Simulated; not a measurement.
# armchair VS2 nanoribbon (N = 8, bare edges): bands by functional and under strain, part 3 of 4

Aim: is the armchair VS2 nanoribbon (N = 8, bare edges) a metal or a semiconductor?

DFT PBE, plane waves, PAW; relaxation of a wire's period (the session's first sound run).

So far, absolute moment (μB): step 2 (relaxation of atoms and period, PBE) 4.78; step 3 (the perfect wire, PBE) 4.78; step 4 (another level of theory, k-mesh 1×1×11, LDA PBE) 2.44; step 5 (another level of theory, k-mesh 1×1×11 (run 2), PBEsol PBE) 3.60.

## (7) At a strained period, period over the relaxed period 1.03, k-mesh 1×1×11

This step: DFT PBE, plane waves, PAW; relaxation at a fixed period.

The period is set to 1.03 times the relaxed one and the atoms relax within it: strain changes bond lengths and angles, which shifts the bands against each other. Against the first PBE run of this kind, the mesh along the wire has 11 points against 15.

The cell differs from the one that the last finished run ended in (c 5.458 → 5.622 Å).

input.yaml

```yaml
crystal:
  lattice:
    - [18.095, 0.0, 0.0]
    - [0.0, 9.98, 0.0]
    - [0.0, 0.0, 5.6220604418]
  atoms:
    - { symbol: V, position: [0.21883114, 0.5, 0.006350273], spin: 0.21 }
    - { symbol: V, position: [0.365955664, 0.5, 0.009754275], spin: -0.28 }
    - { symbol: V, position: [0.544287201, 0.5, 0.010863928], spin: -0.31 }
    - { symbol: V, position: [0.718108733, 0.5, 0.987300424], spin: 0.1 }
    - { symbol: S, position: [0.187488073, 0.635596206, 0.324965571], spin: -0.31 }
    - { symbol: S, position: [0.187488073, 0.364403794, 0.324965571], spin: -0.31 }
    - { symbol: S, position: [0.368960279, 0.64971777, 0.336770506] }
    - { symbol: S, position: [0.368960279, 0.35028223, 0.336770506] }
    - { symbol: S, position: [0.543726633, 0.64770307, 0.345199815] }
    - { symbol: S, position: [0.543726633, 0.35229693, 0.345199815] }
    - { symbol: S, position: [0.717955221, 0.660904112, 0.31926299] }
    - { symbol: S, position: [0.717955221, 0.339095888, 0.31926299] }
    - { symbol: V, position: [0.281891267, 0.5, 0.487300424], spin: 0.1 }
    - { symbol: V, position: [0.455712799, 0.5, 0.510863928], spin: -0.31 }
    - { symbol: V, position: [0.634044336, 0.5, 0.509754275], spin: -0.28 }
    - { symbol: V, position: [0.78116886, 0.5, 0.506350273], spin: 0.21 }
    - { symbol: S, position: [0.282044779, 0.660904112, 0.81926299] }
    - { symbol: S, position: [0.282044779, 0.339095888, 0.81926299] }
    - { symbol: S, position: [0.456273367, 0.64770307, 0.845199815] }
    - { symbol: S, position: [0.456273367, 0.35229693, 0.845199815] }
    - { symbol: S, position: [0.631039721, 0.64971777, 0.836770506] }
    - { symbol: S, position: [0.631039721, 0.35028223, 0.836770506] }
    - { symbol: S, position: [0.812511927, 0.635596206, 0.824965571], spin: -0.31 }
    - { symbol: S, position: [0.812511927, 0.364403794, 0.824965571], spin: -0.31 }
magnetization:
  spin_polarized: true
kpoints:
  mp_grid: { grid: [1, 1, 11] }
  band_path: { path: ["Γ", Z], npoints: 50 }
scf:
  occupations: { method: fermi_dirac, width: 0.05 }
hamiltonian:
  xc: pbe
relax:
  max_steps: 40
  f_tol: 0.02
output:
  stress: true
```

The run is started by

```bash
> dft run input.yaml --threads 4 --pin off --max-ram 16384MiB --backend cpu --events-out ev --progress --plain --runs-dir out
```

Numbers of over 12 decimals in the logs are rounded to 6 here.

What it wrote:

```text
Warning: output.stress: scf.convergence.dr2_threshold = 1e-7 eV (the SCF's general default) is looser than the 2.4e-9 eV advised for a printed stress (1e-10 eV for each atom of the cell: 24). What an SCF threshold leaves in a stress goes as its square root, and in the free energy as the threshold itself, and one threshold admits the most on a small cell: [figures from the program's tests cut] Every solve of this run  [...]
[...]
Crystal: 24 atoms, lattice volume = 1015.277 Å³
Basis set: ecut = 420 eV, 19875 PW (Γ), exchange–correlation on 250×144×80 points (8 copies of the dense FFT grid, shifted against one another)
Bands: 126, of which v1, the nominal top of the filled ones, is band 100 counted from 1 (99 counted from 0)
Symmetry: 4 space group operations
[...]
k-points: 6 of 11 (time reversal used)
[...]
Starting moments: Σ|m| = 3.04 μB on 12 of 24 sites
[...]
SCF iter   1: F=—  HF=-37756.054577 eV  |F-HF|=—  |Δ(HF+E_count)|=         —  Δρ=2.09e-2 (↑2.09e-2 ↓2.09e-2)  dr2=3.35e1  dr2_m=8.43e-2  M=-1.435 μB ∫|m|=2.652 μB  β_m=0.30  ethr=3.10e-3  ⟨swp⟩=7.3  Hψ=6352  notcnv=0
[...]
SCF iter  14: F=-37748.062829 eV  HF=-37748.062831 eV  |F-HF|=2.11e-6  |Δ(HF+E_count)|=   4.73e-8  Δρ=9.39e-6 (↑6.44e-6 ↓9.39e-6)  dr2=2.33e-6  dr2_m=1.71e-7  M=-2.937 μB ∫|m|=5.465 μB  ethr=6.96e-10  ⟨swp⟩=2.0  Hψ=4514  notcnv=0
SCF 1 converged in 14 iterations: F = -37748.062829 eV  dr2 = 2.33e-6
[...]
relax step   1: F+E_penalty+E_count = -37748.06282936 eV  Δ(F+E_penalty+E_count) = +0.000e0 eV  max|allowed force component| = 3.388e-1 eV/Å  Δτ_max = 0.0000 Å  (14 SCF iters, dr2 threshold 1.00e-5 eV, accepted)
[...]
SCF iter   9: F=-37748.120547 eV  HF=-37748.120549 eV  |F-HF|=1.75e-6  |Δ(HF+E_count)|=   2.87e-7  Δρ=5.64e-6 (↑5.64e-6 ↓5.51e-6)  dr2=1.94e-6  dr2_m=5.13e-8  M=-2.894 μB ∫|m|=5.069 μB  ethr=1.18e-9  ⟨swp⟩=2.0  Hψ=5289  notcnv=0
SCF 2 converged in 9 iterations: F = -37748.120547 eV  dr2 = 1.94e-6
relax step   2: F+E_penalty+E_count = -37748.12054713 eV  Δ(F+E_penalty+E_count) = -5.772e-2 eV  max|allowed force component| = 1.376e-1 eV/Å  Δτ_max = 0.0704 Å  (9 SCF iters, dr2 threshold 7.17e-6 eV, accepted)
SCF iter   1: F=—  HF=-37748.125106 eV  |F-HF|=—  |Δ(HF+E_count)|=         —  Δρ=4.54e-4 (↑4.44e-4 ↓4.54e-4)  dr2=4.73e-3  dr2_m=2.48e-4  M=-2.868 μB ∫|m|=5.034 μB  β_m=0.65  ethr=5.33e-5  ⟨swp⟩=2.1  Hψ=2842  notcnv=0  defer=123
[...]
SCF iter   9: F=-37748.125965 eV  HF=-37748.125965 eV  |F-HF|=1.10e-7  |Δ(HF+E_count)|=   5.74e-8  Δρ=1.39e-6 (↑1.39e-6 ↓1.08e-6)  dr2=1.25e-7  dr2_m=6.35e-9  M=-2.854 μB ∫|m|=4.987 μB  ethr=8.78e-11  ⟨swp⟩=1.9  Hψ=4428  notcnv=0
SCF 3 converged in 9 iterations: F = -37748.125965 eV  dr2 = 1.25e-7
relax step   3: F+E_penalty+E_count = -37748.12596532 eV  Δ(F+E_penalty+E_count) = -5.418e-3 eV  max|allowed force component| = 4.837e-2 eV/Å  Δτ_max = 0.0211 Å  (9 SCF iters, dr2 threshold 1.18e-6 eV, accepted)
[...]
relax step   4: F+E_penalty+E_count = -37748.12663465 eV  Δ(F+E_penalty+E_count) = -6.693e-4 eV  max|allowed force component| = 1.097e-1 eV/Å  Δτ_max = 0.0222 Å  (11 SCF iters, accepted)
[...]
relax step   5: F+E_penalty+E_count = -37748.12836675 eV  Δ(F+E_penalty+E_count) = -1.732e-3 eV  max|allowed force component| = 1.730e-2 eV/Å  Δτ_max = 0.0081 Å  (8 SCF iters, dr2 threshold 1.49e-6 eV, accepted)
[...]
SCF iter   4: F=-37748.128367 eV  HF=-37748.128367 eV  |F-HF|=1.99e-8  |Δ(HF+E_count)|=   1.30e-8  Δρ=7.43e-7 (↑3.91e-7 ↓7.43e-7)  dr2=2.22e-8  dr2_m=8.34e-10  M=-2.858 μB ∫|m|=4.883 μB  ethr=2.33e-11  ⟨swp⟩=1.8  Hψ=4006  notcnv=0
SCF 6 converged in 4 iterations: F = -37748.128367 eV  dr2 = 2.22e-8
relax step   6: F+E_penalty+E_count = -37748.12836724 eV  Δ(F+E_penalty+E_count) = -4.898e-7 eV  max|allowed force component| = 1.736e-2 eV/Å  Δτ_max = 0.0000 Å  (4 SCF iters, accepted)
[...]
the band table was solved once a step of the walk had ended and its energy, with any forces and stress, was formed, with the checks that follow a solve (7395 applications of the Hamiltonian). They found nothing against the state; the energy, forces and stress were not computed again (output.eigenvalues in the input reference)
[...]
SCF converged after 4 iterations
Magnetization: -2.8583 μB (98.5708 up, 101.4292 down)
Absolute magnetization: 4.8980 μB (∫|ρ↑−ρ↓|, with the PAW one-centre terms)
[...]
Per-site moments (μB) at R_I (Å): [(0.227529, 0.916786), (-0.308311, 0.971570), (-0.321678, 0.970208), (0.088150, 0.958177), (-0.312380, 0.942374), (-0.312380, 0.942374), (-0.00112364, 0.958177), (-0.00112364, 0.958177), (0.014514, 0.970208), (0.014514, 0.970208), (-0.013978, 0.916786), (-0.013978, 0.916786), (0.088150, 0.958177), (-0.321678, 0.970208), (-0.308311, 0.971570), (0.227529, 0.916786), (-0.013978, 0.916786), (-0.013978, 0.916786), (0.014514, 0.970208), (0.014514, 0.970208), (-0.00112364, 0.958177), (-0.00112364, 0.958177), (-0.312380, 0.942374), (-0.312380, 0.942374)]
Free energy (F): -37748.128367 eV
[...]
Internal energy: -37748.060253 eV  (E = F + TS)
E sigma→0 (E₀):  -37748.094310 eV
Entropy (-TS):   -0.068114 eV (-2.838 meV/atom)
Fermi energy:    0.440003 eV
[...]
--- Forces (eV/Å), atoms counted from 1 ---
  atom   1  V      0.01735694     0.00000000    -0.01007203
  atom   2  V     -0.00199166     0.00000000     0.00891041
  atom   3  V     -0.00084671     0.00000000     0.00241621
  atom   4  V      0.00290326     0.00000000    -0.00411942
  atom   5  S     -0.00127513    -0.00129113     0.00172323
  atom   6  S     -0.00127513     0.00129113     0.00172323
  atom   7  S     -0.00559374    -0.00092753    -0.00144423
  atom   8  S     -0.00559374     0.00092753    -0.00144423
  atom   9  S      0.00275147     0.00795595    -0.00188432
  atom  10  S      0.00275147    -0.00795595    -0.00188432
  atom  11  S     -0.00023469    -0.00299702     0.00303669
  atom  12  S     -0.00023469     0.00299702     0.00303669
  atom  13  V     -0.00290326     0.00000000    -0.00411942
  atom  14  V      0.00084671     0.00000000     0.00241621
  atom  15  V      0.00199166     0.00000000     0.00891041
  atom  16  V     -0.01735694     0.00000000    -0.01007203
  atom  17  S      0.00023469    -0.00299702     0.00303669
  atom  18  S      0.00023469     0.00299702     0.00303669
  atom  19  S     -0.00275147     0.00795595    -0.00188432
  atom  20  S     -0.00275147    -0.00795595    -0.00188432
  atom  21  S      0.00559374    -0.00092753    -0.00144423
  atom  22  S      0.00559374     0.00092753    -0.00144423
  atom  23  S      0.00127513    -0.00129113     0.00172323
  atom  24  S      0.00127513     0.00129113     0.00172323
  max |Σ_I F_I| component: 4.21e-6 eV/Å
--- Stress (GPa, compression-positive) ---
       -0.010608       0.000000       0.000000
        0.000000       0.073713       0.000000
        0.000000       0.000000      -1.434016
  P = ⅓ Tr σ = -0.4570 GPa (-4.570 kbar)
--- Band table (eV; the first three rows and the last of 12) ---
  k-point 0 ↑: bands = [... 96 lower, 0.1606, 0.3193, 0.5698, 0.7629, 0.7699, 0.8063, 0.9669, 1.0383, ... 22 higher]
  k-point 1 ↑: bands = [... 96 lower, 0.1680, 0.3061, 0.5531, 0.7899, 0.7933, 0.7939, 0.9477, 1.0195, ... 22 higher]
  k-point 2 ↑: bands = [... 96 lower, 0.1887, 0.2738, 0.5037, 0.7518, 0.8555, 0.8585, 0.8873, 0.9618, ... 22 higher]
  k-point 5 ↓: bands = [... 96 lower, 0.0397, 0.1009, 0.1368, 0.1580, 0.1705, 0.1717, 0.6887, 0.6894, ... 22 higher]
--- Relaxed structure (6 steps of the walk, 6 accepted, 0 SCFs on fresh bases) ---
  F+E_penalty+E_count = -37748.12836724 eV   max|allowed force component| = 1.736e-2 eV/Å
  atoms:
    - { symbol: V, position: [0.222353, 0.5, 0.00988507] }
    - { symbol: V, position: [0.367001, 0.5, 0.011113] }
    - { symbol: V, position: [0.543619, 0.5, 0.013402] }
    - { symbol: V, position: [0.716365, 0.5, 0.989541] }
    - { symbol: S, position: [0.191239, 0.635062, 0.322315] }
    - { symbol: S, position: [0.191239, 0.364938, 0.322315] }
    - { symbol: S, position: [0.370499, 0.648238, 0.336906] }
    - { symbol: S, position: [0.370499, 0.351762, 0.336906] }
    - { symbol: S, position: [0.543555, 0.647118, 0.345784] }
    - { symbol: S, position: [0.543555, 0.352882, 0.345784] }
    - { symbol: S, position: [0.717324, 0.660455, 0.316357] }
    - { symbol: S, position: [0.717324, 0.339545, 0.316357] }
    - { symbol: V, position: [0.283635, 0.5, 0.489541] }
    - { symbol: V, position: [0.456381, 0.5, 0.513402] }
    - { symbol: V, position: [0.632999, 0.5, 0.511113] }
    - { symbol: V, position: [0.777647, 0.5, 0.509885] }
    - { symbol: S, position: [0.282676, 0.660455, 0.816357] }
    - { symbol: S, position: [0.282676, 0.339545, 0.816357] }
    - { symbol: S, position: [0.456445, 0.647118, 0.845784] }
    - { symbol: S, position: [0.456445, 0.352882, 0.845784] }
    - { symbol: S, position: [0.629501, 0.648238, 0.836906] }
    - { symbol: S, position: [0.629501, 0.351762, 0.836906] }
    - { symbol: S, position: [0.808761, 0.635062, 0.822315] }
    - { symbol: S, position: [0.808761, 0.364938, 0.822315] }
```

Wall time 5.4 min (4 threads of Intel Xeon Platinum 8559C (Emerald Rapids), shared host); peak memory 7.3 GiB.

Step by step:

```csv
step,energy less that of the first step (eV),largest force component (eV/Å)
1,0.0000,0.3388
2,-0.0577,0.1376
3,-0.0631,0.0484
4,-0.0638,0.1097
5,-0.0655,0.0173
6,-0.0655,0.0174
```

Forces are held to the 4 operations that the run works with; a distortion that breaks them can't arise in this run.

The atoms that moved most (Å):

```csv
atom,dx,dy,dz,length
S23,-0.068,-0.005,-0.015,0.070
S24,-0.068,0.005,-0.015,0.070
S5,0.068,-0.005,-0.015,0.070
S6,0.068,0.005,-0.015,0.070
V16,-0.064,0.000,0.020,0.067
V1,0.064,0.000,0.020,0.067
V13,0.032,0.000,0.013,0.034
V4,-0.032,0.000,0.013,0.034
```

The relaxed structure:

```xyz
24
Lattice="18.0950 0.0000 0.0000 0.0000 9.9800 0.0000 0.0000 0.0000 5.6221" Properties=species:S:1:pos:R:3
V     4.0235    4.9900    0.0556
V     6.6409    4.9900    0.0625
V     9.8368    4.9900    0.0753
V    12.9626    4.9900    5.5633
S     3.4605    6.3379    1.8121
S     3.4605    3.6421    1.8121
S     6.7042    6.4694    1.8941
S     6.7042    3.5106    1.8941
S     9.8356    6.4582    1.9440
S     9.8356    3.5218    1.9440
S    12.9800    6.5913    1.7786
S    12.9800    3.3887    1.7786
V     5.1324    4.9900    2.7522
V     8.2582    4.9900    2.8864
V    11.4541    4.9900    2.8735
V    14.0715    4.9900    2.8666
S     5.1150    6.5913    4.5896
S     5.1150    3.3887    4.5896
S     8.2594    6.4582    4.7551
S     8.2594    3.5218    4.7551
S    11.3908    6.4694    4.7051
S    11.3908    3.5106    4.7051
S    14.6345    6.3379    4.6231
S    14.6345    3.6421    4.6231
```

This step gave:

| Quantity | Value |
| --- | --- |
| energy at zero smearing | -37748.0943 eV |
| total moment | -2.858 μB |
| absolute moment | 4.898 μB |

Bands cross the Fermi level, as under PBE at the relaxed period, with an absolute moment of 4.90 μB a cell.

## (8) Strain along the wire, period over the relaxed period 1.1, k-mesh 1×1×10

The period is set to 1.1 times the relaxed one and the atoms relax within it: strain changes bond lengths and angles, which shifts the bands against each other. Against the first PBE run of this kind, the mesh along the wire has 10 points against 15.

The cell differs from the one that the last finished run ended in (c 5.622 → 6.004 Å).

input.yaml, as its differences from that of step 7:

```diff
@@ -4,3 +4,3 @@
     - [0.0, 9.98, 0.0]
-    - [0.0, 0.0, 5.6220604418]
+    - [0.0, 0.0, 6.0041422194]
   atoms:
@@ -33,3 +33,3 @@
 kpoints:
-  mp_grid: { grid: [1, 1, 11] }
+  mp_grid: { grid: [1, 1, 10] }
   band_path: { path: ["Γ", Z], npoints: 50 }
```

What it wrote:

```text
[...]
Crystal: 24 atoms, lattice volume = 1084.277 Å³
Basis set: ecut = 420 eV, 21133 PW (Γ), exchange–correlation on 250×144×90 points (8 copies of the dense FFT grid, shifted against one another)
Bands: 126, of which v1, the nominal top of the filled ones, is band 100 counted from 1 (99 counted from 0)
[...]
- { symbol: V, position: [0.458095, 0.500000, 0.517918] }
    - { symbol: V, position: [0.630962, 0.500000, 0.514923] }
    - { symbol: V, position: [0.769440, 0.500000, 0.515330] }
[...]
- { symbol: S, position: [0.626783, 0.645551, 0.839271] }
    - { symbol: S, position: [0.626783, 0.354449, 0.839271] }
    - { symbol: S, position: [0.801202, 0.633243, 0.815746] }
    - { symbol: S, position: [0.801202, 0.366757, 0.815746] }
[key lines of the parts left out:]
SCF converged after 4 iterations
Magnetization: -3.4995 μB (98.2503 up, 101.7497 down)
Free energy (F): -37746.897019 eV
Fermi energy:    0.097301 eV
P = ⅓ Tr σ = -1.3696 GPa (-13.696 kbar)
```

The job ended after 7.5 min (4 threads; peak memory 7.8 GiB; 29 min of CPU time).

Step by step:

```csv
step,energy less that of the first step (eV),largest force component (eV/Å)
1,0.0000,0.8131
2,-0.5029,0.4125
3,-0.5375,0.1141
4,-0.5210,0.4708
5,-0.5525,0.0877
6,-0.5569,0.0544
7,-0.5582,0.0357
8,-0.5588,0.0097
9,-0.5588,0.0097
```

Relaxation step 4 was tried and not accepted.

Forces are held to the 4 operations that the run works with; a distortion that breaks them can't arise in this run.

The atoms that moved most (Å):

```csv
atom,dx,dy,dz,length
V1,0.212,0.000,0.054,0.219
V16,-0.212,0.000,0.054,0.219
S6,0.205,0.023,-0.055,0.213
S5,0.205,-0.023,-0.055,0.213
S24,-0.205,0.023,-0.055,0.213
S23,-0.205,-0.023,-0.055,0.213
V4,-0.087,0.000,0.035,0.094
V13,0.087,0.000,0.035,0.094
```

Final coordinates:

```xyz
24
Lattice="18.0950 0.0000 0.0000 0.0000 9.9800 0.0000 0.0000 0.0000 6.0041" Properties=species:S:1:pos:R:3
V     4.1720    4.9900    0.0920
V     6.6777    4.9900    0.0896
V     9.8058    4.9900    0.1076
V    12.9070    4.9900    5.9628
S     3.5973    6.3198    1.8958
S     3.5973    3.6602    1.8958
S     6.7534    6.4426    2.0370
S     6.7534    3.5374    2.0370
S     9.8297    6.4533    2.0849
S     9.8297    3.5267    2.0849
S    12.9663    6.5806    1.8638
S    12.9663    3.3994    1.8638
V     5.1880    4.9900    2.9607
V     8.2892    4.9900    3.1097
V    11.4173    4.9900    3.0917
V    13.9230    4.9900    3.0941
S     5.1287    6.5806    4.8659
S     5.1287    3.3994    4.8659
S     8.2653    6.4533    5.0870
S     8.2653    3.5267    5.0870
S    11.3416    6.4426    5.0391
S    11.3416    3.5374    5.0391
S    14.4977    6.3198    4.8979
S    14.4977    3.6602    4.8979
```

This step gave:

```yaml
energy_at_zero_smearing: -37746.8656 eV
total_moment: -3.499 μB
absolute_moment: 5.820 μB
```

Bands cross the Fermi level, as under PBE at the relaxed period, with an absolute moment of 5.82 μB a cell.

For the absolute moment, step 7 gave 4.90 μB; this run, with period over the relaxed period 1.1 and k-mesh 1×1×10, gives 5.82 μB (+19 %).

(Part 3 of 4 ends here.)

[Logs are printed without paths, hosts, clocks, repeated set-up lines and the standing remarks that a program may print on its own settings, such as how far it seeks lower states.]

[Hosts, paths, dates, database ids (printed as entryN), source tags and the programs' standing remarks are cut or masked in the printed files.]
